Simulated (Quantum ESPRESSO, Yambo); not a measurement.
# Quasiparticle gap of MoS2 (2H monolayer) in Yambo, part 2 of 3

How does a plane-wave GW calculation on MoS2 (2H monolayer) run from the first input to the gap?

Quantum ESPRESSO 7.5 and Yambo 5.3.0; PBE and many-body steps on it, plane waves. Known limits of the many-body steps: not at the basis limit; no spin-orbit coupling.

So far. Step 2 (Ground state): The gap is indirect, with the least direct gap 0.018 eV higher. Step 3 (Bands along the symmetry lines): The gap is 1.657 eV, as in the run before at this level.

**4. Empty states on the mesh, 6×6×1 mesh, 79 bands**

Level of this step: DFT, PBE, plane waves, norm-conserving pseudopotentials (Quantum ESPRESSO).

The sums over transitions need many empty states on a uniform mesh; this step solves for them.

pw.in

```
&control
  calculation = 'nscf'
  prefix = 'x'
  outdir = 'o'
  pseudo_dir = 'pseudo'
/
&system
  ibrav = 0
  nat = 3
  ntyp = 2
  ecutwfc = 72.0
  nbnd = 79
  force_symmorphic = .true.
/
&electrons
  conv_thr = 1e-9
  electron_maxstep = 80
  diago_full_acc = .true.
  diago_thr_init = 5e-6
/
ATOMIC_SPECIES
  Mo 95.95 Mo.upf
  S 32.06 S.upf
CELL_PARAMETERS angstrom
  3.1851871491 0.0000000002 0.0000000000
  -1.5925935747 2.7584529868 0.0000000000
  0.0000000000 0.0000000000 16.0000000000
ATOMIC_POSITIONS crystal
  Mo 0.3333333333 0.6666666667 0.5000000000
  S 0.6666666667 0.3333333333 0.5976878827
  S 0.6666666667 0.3333333333 0.4023121173
K_POINTS automatic
  6 6 1 0 0 0
```

Run with:

```sh
$ OMP_NUM_THREADS=1 mpirun -n 8 pw.x -nk 4 -in pw.in > pw.out
```

The program printed:

```text
[banner, memory and clock lines left out]
Program PWSCF v.7.5 starts

     Atomic positions and unit cell read from directory:
     o/x.save/

     Message from routine setup:
     using ibrav=0 with symmetry is DISCOURAGED, use correct ibrav instead

     bravais-lattice index     =            0
     lattice parameter (alat)  =       6.0191  a.u.
     unit-cell volume          =     948.6743 (a.u.)^3
     number of atoms/cell      =            3
     number of atomic types    =            2
     number of electrons       =        26.00
     number of Kohn-Sham states=           79
     kinetic-energy cutoff     =      72.0000  Ry
     charge density cutoff     =     288.0000  Ry
     Exchange-correlation= PBE
                           (   1   4   3   4   0   0   0)

     celldm(1)=   6.019131  celldm(2)=   0.000000  celldm(3)=   0.000000
     celldm(4)=   0.000000  celldm(5)=   0.000000  celldm(6)=   0.000000

     crystal axes: (cart. coord. in units of alat)
               a(1) = (   1.000000   0.000000   0.000000 )
               a(2) = (  -0.500000   0.866025   0.000000 )
               a(3) = (   0.000000   0.000000   5.023253 )

     reciprocal axes: (cart. coord. in units 2 pi/alat)
               b(1) = (  1.000000  0.577350 -0.000000 )
               b(2) = ( -0.000000  1.154701  0.000000 )
               b(3) = (  0.000000 -0.000000  0.199074 )
     Pseudo is Norm-conserving + core correction, Zval = 14.0
     Generated using ONCVPSP code by D. R. Hamann
     Using radial grid of 1640 points,  6 beta functions with:
     Pseudo is Norm-conserving + core correction, Zval =  6.0
     Generated using ONCVPSP code by D. R. Hamann
     Using radial grid of 1146 points,  6 beta functions with:
     Mo               14.00    95.95000     Mo( 1.00)
     S                 6.00    32.06000     S ( 1.00)

     12 Sym. Ops. (no inversion) found

   Cartesian axes

     site n.     atom                  positions (alat units)
         1        Mo     tau(   1) = (  -0.0000000   0.5773503   2.5116264  )
         2        S      tau(   2) = (   0.5000000   0.2886751   3.0023373  )
         3        S      tau(   3) = (   0.5000000   0.2886751   2.0209154  )

     number of k points=     7
                       cart. coord. in units 2pi/alat
        k(    1) = (   0.0000000   0.0000000   0.0000000), wk =   0.0555556
        k(    2) = (  -0.0000000   0.1924501   0.0000000), wk =   0.3333333
        k(    3) = (  -0.0000000   0.3849002   0.0000000), wk =   0.3333333
        k(    4) = (   0.0000000  -0.5773503   0.0000000), wk =   0.1666667
        k(    5) = (   0.1666667   0.2886751   0.0000000), wk =   0.3333333
        k(    6) = (   0.1666667   0.4811252   0.0000000), wk =   0.6666667
        k(    7) = (   0.3333333   0.5773503   0.0000000), wk =   0.1111111

     Dense  grid:    78259 G-vectors     FFT dimensions: (  36,  36, 180)

     The potential is recalculated from file :
     o/x.save/charge-density

     Starting wfcs are   18 randomized atomic wfcs +   61 random wfcs

     Band Structure Calculation

     End of band structure calculation

          k = 0.0000 0.0000 0.0000 (  9735 PWs)   bands (ev):

   -60.6250 -34.7610 -34.5547 -34.5547 -13.8097 -12.5097  -5.3277  -2.3418
    -2.3418  -1.4986  -1.2395  -1.2395   0.2653   3.0177   3.0177   3.2627
     3.2627   5.6114   6.0380   6.4922   7.3931   9.1858   9.2855  10.7982
[...]
30.4920  30.4920  31.1487  31.1487  31.6399  32.3716  32.4710

          k =-0.0000 0.1925 0.0000 (  9742 PWs)   bands (ev):

[...]
31.6368  32.0518  32.2486  32.5782  32.7497  32.8119  32.9233

          k =-0.0000 0.3849 0.0000 (  9806 PWs)   bands (ev):

[...]
26.1224  26.7360  26.7833  27.2192  27.3668  28.0212  28.6856  28.8617
    28.9901  29.3730  30.0102  30.6119  30.8733  30.8796  32.0416  32.0980
    32.1940  33.4459  33.6151  34.0432  34.1955  34.2871  34.7036

          k = 0.0000-0.5774 0.0000 (  9802 PWs)   bands (ev):

     [... further k-points ...]

     highest occupied, lowest unoccupied level (ev):     0.2653    1.9226

     XML data file, pseudopotentials, collected wavefunctions
```

Run time: 11 s. Hardware: 8 MPI ranks of Arm Neoverse V2, shared host; peak memory 0.69 GiB; 80 s of CPU time.

This step gave:

```yaml
gap: 1.657 eV
k_of_the_valence_top: 0, 0, 0
k_of_the_conduction_bottom: 0.3333, 0.3333, 0
least_direct_gap: 1.676 eV
k_points_computed: 7
lowest_point_of_the_top_converged_band_above_the_valence_top: 32.21 eV
```

On this mesh the gap is 1.657 eV.

**5. Conversion and set-up**

This step: Yambo 5.3.0; conversion and set-up on PBE, plane waves, norm-conserving pseudopotentials.

The states are converted to the many-body program's format and the q mesh is built.

Run with:

```sh
$ (cd o/x.save; p2y > p2y.log; mv SAVE ../..); yambo > setup.log
```

The program printed:

```text
 Yambo, version 5.3.0

 [02] CORE Variables Setup
 =========================

  [02.01] Unit cells
  ==================

  Cell kind             :  HCP
  Atoms in the cell     :  Mo  S
  number of Mo atoms    :  1
  number of S  atoms    :  2

  List of atomic masses
  Mass of Mo    :  95.95000
  Mass of S     :  32.06000

  List of atomic coordinates    : [cc]
  Mo1       : -0.48993E-09   3.4751       15.118      order 1
  S1       :   3.00957   1.73757  18.07146  order 2
  S2       :   3.00957   1.73757  12.16416  order 3

  Alat factors          :   6.01913   5.21272  30.23562 [a.u.]
  Direct lattice volume :  948.6743 [a.u.]
  Direct lattice vectors:  A[ 1 ]  A[ 2 ]  A[ 3 ]
   A[ 1 ]:   1.0000      0.72504E-10   0.0000      [iru]
    6.0191      0.37795E-09   0.0000      [cc]
   A[ 2 ]: -0.500000  1.000000  0.000000  [iru]
  -3.009566  5.212721  0.000000  [cc]
   A[ 3 ]:  0.000000  0.000000  1.000000  [iru]
    0.00000   0.00000  30.23562  [cc]

  Recip. lattice volume :  0.261470 [a.u.]
  Recip. lattice vectors:  B[ 1 ]  B[ 2 ]  B[ 3 ]
   B[ 1 ]:  1.000000  0.500000  0.000000  [iku]
   1.043869  0.602678 -0.000000  [cc]
   B[ 2 ]: -0.72504E-10   1.0000       0.0000      [iku]
  -0.75685E-10   1.2054       0.0000      [cc]
   B[ 3 ]:  0.000000  0.000000  1.000000  [iku]
   0.000000 -0.000000  0.207807  [cc]

  [02.02] Symmetries
  ==================

  Inversion symmetry    : yes
  Spatial inversion     : no
  Inversion index       :  13
  K-space Time-reversal : yes
  Magnetic symmetries   : no
  Time-reversal derived K-space symmetries:  13  24
  Group table correct   : yes
  Symmetries units      :  [cc]

   [S  1]:   1.0000     -0.22140E-25   0.0000     -0.69641E-16   1.0000       0.0000       0.0000       0.0000       1.0000
   [S  2]:  -1.0000     -0.12558E-09   0.0000     -0.10876E-09   1.0000       0.0000       0.0000       0.0000      -1.0000
   [S  3]: -0.500000  0.866025  0.000000 -0.866025 -0.500000  0.000000  0.000000  0.000000  1.000000
[...]
[S  9]: -0.500000 -0.866025  0.000000  0.866025 -0.500000  0.000000  0.000000  0.000000 -1.000000
   [S 10]: -0.500000  0.866025  0.000000 -0.866025 -0.500000  0.000000  0.000000  0.000000 -1.000000
     [... 12 further rows ...]
   [S*23]: -0.500000 -0.866025 -0.000000 -0.866025  0.500000 -0.000000 -0.000000 -0.000000 -1.000000
   [S*24]: -0.500000  0.866025 -0.000000  0.866025  0.500000 -0.000000 -0.000000 -0.000000 -1.000000

  [02.03] Reciprocal space
  ========================

  nG shells         :   3782
  nG charge         :   78259
  nG WFs            :  12091
  nC WFs            :   9806
  G-vecs. in first 80 shells:  [ Number ]
    1   3   5   7   9  11  17  29  31
    43   55   57   69   81   83   95   97  109
   121  123  129  141  153  165  177  189  191
[...]
767   779   791   803   815   839   851   863
  ...
  Shell energy in first 80 shells:  [ mHa ]
[...]
K/Q-points units:
  rlu = crystal or reduced units; cc = cartesian coordinates; iku = interal k-units

  K [1]          [rlu]:  0.000000  0.000000  0.000000
         WF components:   9735
  K [2]          [rlu]: -0.39630E-26  0.16667       0.0000
         WF components:   9742
  K [3]          [rlu]:  0.49987E-26  0.33333       0.0000
         WF components:   9806
  K [4]          [rlu]:  0.41798E-27 -0.50000       0.0000
         WF components:   9802
  K [5]          [rlu]:  0.166667  0.166667  0.000000
         WF components:   9798
  K [6]          [rlu]:  0.166667  0.333333  0.000000
         WF components:   9798
  K [7]          [rlu]:  0.333333  0.333333  0.000000
         WF components:   9804

  [02.05] Energies & Occupations
  ==============================

  [X] === General ===
  [X] Electronic Temperature                        :  0.000000  0.000000 [eV K]
  [X] Bosonic    Temperature                        :  0.000000  0.000000 [eV K]
  [X] Finite Temperature mode                       : no
  [X] El. density                                   :  0.18495E+24 [cm-3]
  [X] Fermi Level                                   :  0.265298 [eV]

  [X] === Gaps and Widths ===
  [X] Conduction Band Min                           :  1.657324 [eV]
  [X] Valence Band Max                              :  0.000000 [eV]
  [X] Filled Bands                                  :  13
  [X] Empty Bands                                   :   14   79
  [X] Direct Gap                                    :  1.675645 [eV]
  [X] Direct Gap localized at k                     :   7
  [X] Indirect Gap                                  :  1.657324 [eV]
  [X] Indirect Gap between kpts                     :   1   7
  [X] Last valence band width                       :  0.962497 [eV]
  [X] 1st conduction band width                     :  1.095037 [eV]

  E @ K [1]:  [eV]
  -60.89029 -35.02629 -34.82001 -34.82001 -14.07504 -12.77495  -5.59297  -2.60712
[...]
occ @ K [1]
[...]
E @ K [2]:  [eV]
[...]
occ @ K [2]
[...]
E @ K [3]:  [eV]
[...]
occ @ K [3]
[...]
E @ K [4]:  [eV]
[...]
occ @ K [4]
[...]
E @ K [5]:  [eV]
[...]
occ @ K [5]
[...]
E @ K [6]:  [eV]
[...]
occ @ K [6]
[...]
E @ K [7]:  [eV]
[...]
occ @ K [7]
[...]
0.000000  0.000000  0.000000  0.000000  0.000000  0.000000  0.000000  0.000000
   0.000000  0.000000  0.000000  0.000000  0.000000  0.000000  0.000000  0.000000

 [03] Transferred momenta grid and indexing
 ==========================================

 IBZ Q-points                                      :   7
 BZ  Q-points                                      :   36

 K/Q-points units:
 rlu = crystal or reduced units; cc = cartesian coordinates; iku = interal k-units

 Q [1]          [rlu]:  0.000000  0.000000  0.000000
 Q [2]          [rlu]: -0.13403E-16  0.16667       0.0000
 Q [3]          [rlu]: -0.26805E-16  0.33333       0.0000
 Q [4]          [rlu]:  0.40208E-16 -0.50000       0.0000
 Q [5]          [rlu]:  0.166667  0.166667  0.000000
 Q [6]          [rlu]:  0.166667  0.333333  0.000000
 Q [7]          [rlu]:  0.333333  0.333333  0.000000

  [03.01] X indexes
  =================

   [03.01.01] Sigma indexes
   ========================

 [06] Game Over & Game summary
```

(Part 2 of 3 ends here.)

[Paths, hosts, dates, memory and timing lines, banners, echoed tables and standing remarks are left out of the program output.]

[Logs are printed without paths, hosts, clocks, repeated set-up lines and the standing remarks that a program may print on its own settings, such as how far it seeks lower states.]

[Runs of the session that timed out or met a known fault of the program may be left out.]

[Hosts, paths, dates, database ids (printed as entryN), source tags and the programs' standing remarks are cut or masked in the printed files.]
